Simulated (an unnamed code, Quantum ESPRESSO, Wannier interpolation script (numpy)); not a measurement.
# free-standing triangular Rh monolayer, spacing 3.069 A: anisotropy of the anomalous Hall effect, part 2 of 2

The moments of free-standing triangular Rh monolayer, spacing 3.069 A are set along different axes. Does the Hall vector follow them, and does its size change?

unnamed code; PBE, plane waves, spinors with spin–orbit coupling; Wannier interpolation.

So far. Step 4 (Berry-phase sums): On the meshes from coarse to fine the spin Hall component z:xy at 200 K reads 0.364, 0.386 and 0.384 (hbar/e) e²/h. The last step changes it by under 1 %, so at the Fermi energy the sum has settled for this model. Step 5 (The state with spin–orbit coupling, the unnamed code): The run ends ferromagnetic, in the typed pattern.

### 6. Wannier functions

Level of this step: PBE plane-wave DFT on spinors with spin-orbit coupling, norm-conserving fully relativistic potentials; Wannier functions (unnamed code).

The Wannier step is made anew for this run.

Trial orbitals: Rh 5s, Rh 5p and Rh 4d (18 spinor functions). The windows are counted from the Fermi energy of the run before: outer to 38.0 eV above it, frozen to 3.0 eV.

input.yaml

```yaml
crystal:
  lattice:
    - [3.069, 0.0, 0.0]
    - [-1.5345, 2.657832, 0.0]
    - [0.0, 0.0, 14.0]
  atoms:
    - { symbol: Rh, position: [0.0, 0.0, 0.5], spin: 1.0, spin_axis: [1.0, 0.0, 0.0] }
kpoints:
  mp_grid: { grid: [8, 8, 1] }
scf:
  occupations: { method: fermi_dirac, width: 0.05 }
  n_extra_bands: 11
  max_iter: 120
hamiltonian:
  xc: pbe
  pseudopotentials: { kind: nc_fr }
magnetization:
  noncollinear: true
  spin_orbit: true
basis:
  ecutwfc: 960.0
checkpoint:
  read: ck
  post_process_only: true
output:
  wannier:
    kmesh: [5, 5, 1]
    projections:
      - { species: Rh, l: s, shell: 5 }
      - { species: Rh, l: p, shell: 5 }
      - { species: Rh, l: d, shell: 4 }
    seedname: w
    disentanglement:
      window: [-5.68, 36.19]
      frozen_window: [-5.68, 1.19]
      conv_tol: 1.0e-07
      mix: 0.5
    minimise: true
    conv_tol: 1.0e-05
    max_iter: 1500
    write_tb: true
    ahc: { kmesh: [20, 20, 1], sigma_tolerance_s_per_cm: 50.0 }
```

Started as:

```console
$ dft run input.yaml --threads 2 --pin off --max-ram 6144MiB --backend cpu --events-out ev --progress --plain --runs-dir out
```

Numbers of over 12 decimals in the logs are rounded to 6 here.

The program printed:

```text
[...]
Rh: the file doesn't list 5p, so it is added from the neutral free atom
[...]
Crystal: 1 atoms, lattice volume = 114.196 Å³
Basis set: ecut = 960 eV, 7673 PW (Γ)
Bands: 28, of which v1, the nominal top of the filled ones, is band 17 counted from 1 (16 counted from 0)
Symmetry: 4 space group operations + 4 with time reversal
[...]
k-points: 21 of 64
[...]
k-point 0: bands = [... 13 lower, -2.6446, -2.6302, -2.5610, -2.4857, -2.2457, -1.4396, -1.4272, 0.0593, ... 7 higher]
  k-point 1: bands = [... 13 lower, -2.8584, -2.7287, -2.6117, -2.3822, -2.1743, -1.8559, -1.4897, 0.6393, ... 7 higher]
  k-point 2: bands = [... 13 lower, -2.8180, -2.7417, -2.5405, -2.4725, -1.8515, -1.8195, -1.5802, 1.9577, ... 7 higher]
  k-point 20: bands = [... 13 lower, -2.9211, -2.7691, -2.6310, -2.1348, -1.5742, 0.8207, 1.3141, 4.7624, ... 7 higher]
[...]
[key lines of the parts left out:]
Magnetization: |M| = 1.5123 μB,  M = (+1.5123, +0.0000, -0.0000) μB
Free energy (F): -3188.622416 eV
Fermi energy:    -1.807304 eV
```

The job ended after 7.7 min (2 threads of Arm Neoverse V1, shared host; peak memory 2 GiB; 15 min of CPU time).

Numbers from this step:

```yaml
gauge_invariant_spread: 15.94 Å²
total_spread: 20.26 Å²
line_searches_of_the_spread: 52
subspace_iterations: 94
mean_miss_of_frozen_states_between_mesh_points: 0.02911 eV
```

### 7. Berry-phase sums

The script again builds its own model from the overlaps and sums it.

berry.in

```
seed = w
model = projections
fermi_energy = -1.80730
temperature = 200
threads = 2
electrons = 9
moments = 1.255 -0.000 0.000
meshes = 60 60 1  130 130 1  195 195 1
reduce_mesh = true
outer_window = -5.68 35.57
frozen_window = -5.68 1.19
subspace_iterations = 15
spread_steps = 150
start = atomic
broadening = 0.05
plane = -0.5 -0.5 -0.0  1 0 0  0 1 0
plane_points = 61
node_window = 0.2
node_mesh = 14
tight_binding_limit = true
bands_file = bands.tsv
path = 0 0 0  0.5 3.4e-09 0  0.33333333 0.33333334 0  0 0 0
check_window = 1.5
```

Started as:

```console
$ python berry.py berry.in
```

The program printed:

```text
Wannier interpolation of Berry-phase quantities

 bands 150, functions 18, k-points 25 (5 5 1), neighbours 8
 states in the outer window: 109 to 140; frozen: 10 to 14
 subspace: Omega_I = 15.0719 A^2 after 15 iterations; least singular value of the projections 9.89e-02; spread descent 150 steps; share on the trial orbitals 0.9335
 total spread 19.9143 A^2
   n      centre (A)                     spread (A^2)
   1    0.0879   -0.0655    7.8971     1.2776
   2   -0.0804    0.0484    7.8972     1.2773
   3    0.0903   -0.0616    6.1002     1.2788
   4   -0.0832    0.0454    6.1012     1.2781
   5   -0.6816   -0.1064    6.9999     1.2396
   6    0.6755    0.0663    6.9979     1.2318
[...]
sums are averaged over 8 operations of the point group (4 with time reversal)
 Fermi level of the model for 9 electrons at 200 K: -1.8417 eV (-34 meV from the typed one)

 bands on the path within 1.5 eV of the Fermi level: miss against the run's own, r.m.s. 11.8 meV, largest 70 meV (674 levels)
 model ready after 6 s

 anomalous Hall conductivity at the Fermi level (S/cm)
   mesh            T = 0: yz          zx          xy    |  T: yz          zx          xy       seconds   points summed
   60   60    1         -1.5         0.0         0.0  |        -1.3         0.0         0.0       1.2      3600
  130  130    1         -1.3         0.0         0.0  |        -1.2         0.0         0.0       1.5      4575
  195  195    1         -1.4         0.0         0.0  |        -1.2         0.0         0.0       3.2     10000
 mesh 60 60 1: spin Hall z:xy x:yz y:zx     410.7       4.7      -8.3; orbital     464.0    -217.6    -562.5; Nernst  -0.016   0.000   0.000
 mesh 130 130 1: spin Hall z:xy x:yz y:zx     405.6       4.8     -14.0; orbital     463.8    -217.6    -561.3; Nernst  -0.018   0.000   0.000
 mesh 195 195 1: spin Hall z:xy x:yz y:zx     404.0       4.8     -13.4; orbital     462.0    -217.6    -559.7; Nernst  -0.017   0.000   0.000
 without the off-diagonal position elements, mesh 130 130 1, at T:        -3.3         0.0         0.0
 largest part removed by the averaging on the shifted mesh 60 60 1 (noise of model and mesh): ahc 4, shc 27, ohc 22

 at the Fermi level, T = 200 K: states below 9.000, density of states 3.762 /eV a cell
 anomalous Nernst conductivity yz zx xy (A/(m K)):    -0.017     0.000     0.000
 plasma energies xx yy zz (eV):    3.045    2.956    0.000
 spin moment of the model (muB):    1.626    0.000    0.000
 orbital moment about the atoms (muB):   0.5675   0.0000   0.0000
 spin Hall conductivity ((hbar/e) S/cm); rows current, columns field
   x         0.0        0.0        0.0
             0.0        0.0        4.8
             0.0       -3.2        0.0
   y         0.0        0.0        1.1
             0.0        0.0        0.0
           -13.4        0.0        0.0
   z         0.0      404.0        0.0
          -221.9        0.0        0.0
             0.0        0.0        0.0
 orbital (atom-centred) Hall conductivity ((hbar/e) S/cm); rows current, columns field
   x         0.0        0.0        0.0
             0.0        0.0     -217.6
             0.0      412.9        0.0
   y         0.0        0.0      218.8
             0.0        0.0        0.0
          -559.7        0.0        0.0
   z         0.0      462.0        0.0
          -391.0        0.0        0.0
             0.0        0.0        0.0
[...]
curvature map on 61 x 61 points: largest |Omega| x y z (A^2)        0.8        0.7       14.5

 touching points of neighbouring bands within 0.2 eV: 2 found (0 s; the search isn't exhaustive)
    k (fractional)              lower band  E-EF (eV)  Chern number
   0.0001   0.3826   0.0000        8       0.099 line or unresolved
   0.0000  -0.3828   0.0000        8       0.099 line or unresolved

 done after 13 s
```

The job ended after 14 s (2 threads; peak memory 0.39 GiB; 21 s of CPU time).

Counting electrons on the dense mesh moves the Fermi energy by -34 meV from the typed one; the mesh and smearing of the self-consistent run and the miss of the model all enter. All sums of the script use the moved value.

The model follows the run's bands within 1.5 eV of the Fermi energy to 12 meV r.m.s. and 70 meV at worst, inside the 50 and 400 meV that were set as limits.

The magnetic point group allows no Hall current in the plane, so the Hall and Nernst sums vanish at every filling.

### 8. Trends

```csv
run,"Hall conductance, xy (e²/h)","miss along the path near the Fermi energy, r.m.s. (eV)"
"spin along (0.00, 0.00, 1.00)",-0.369,0.0123
"spin along (1.00, 0.00, 0.00)",0,0.0118
```

### 9. Summary of results

| Property | Result |
| --- | --- |
| Hall conductance, xy, spin along (0.00, 0.00, 1.00) | -0.369 e²/h |
| Hall conductance, xy, spin along (1.00, 0.00, 0.00) | 0 e²/h |

**Reading.** The sheet's Hall conductance is -0.369 e²/h with the spin along the normal and 0 e²/h with it in the plane, where the symmetry of this direction forbids it at every filling. The key l_leaves_out is set in some of the runs alone, so the orbital Hall values in their logs rest on different operators. The free energy is lowest for spin along (1.00, 0.00, 0.00), by 9.2 meV a cell; on these meshes that difference is a rough guide at best. Only the intrinsic part is computed; wherever there are carriers, scattering adds side-jump and skew parts of either sign. The typed magnetic state was kept; it was not shown to be the lowest, and a real sample may order otherwise. The atoms were not relaxed.

[Logs and program files are shortened in this print: banners, set-up blocks, solver, clock and traceback lines can be left out without a mark of their own.]

[Logs are printed without paths, hosts, clocks, repeated set-up lines and the standing remarks that a program may print on its own settings, such as how far it seeks lower states.]

[Hosts, paths, dates, database ids (printed as entryN), source tags and the programs' standing remarks are cut or masked in the printed files.]

[Where a cell is said to come from a database of computed structures, the database is the Materials Project.]

[Lattice constants of own cells that a recipe calls measured were typed without a cited source.]

[This study's Quantum ESPRESSO runs used version 7.5.]
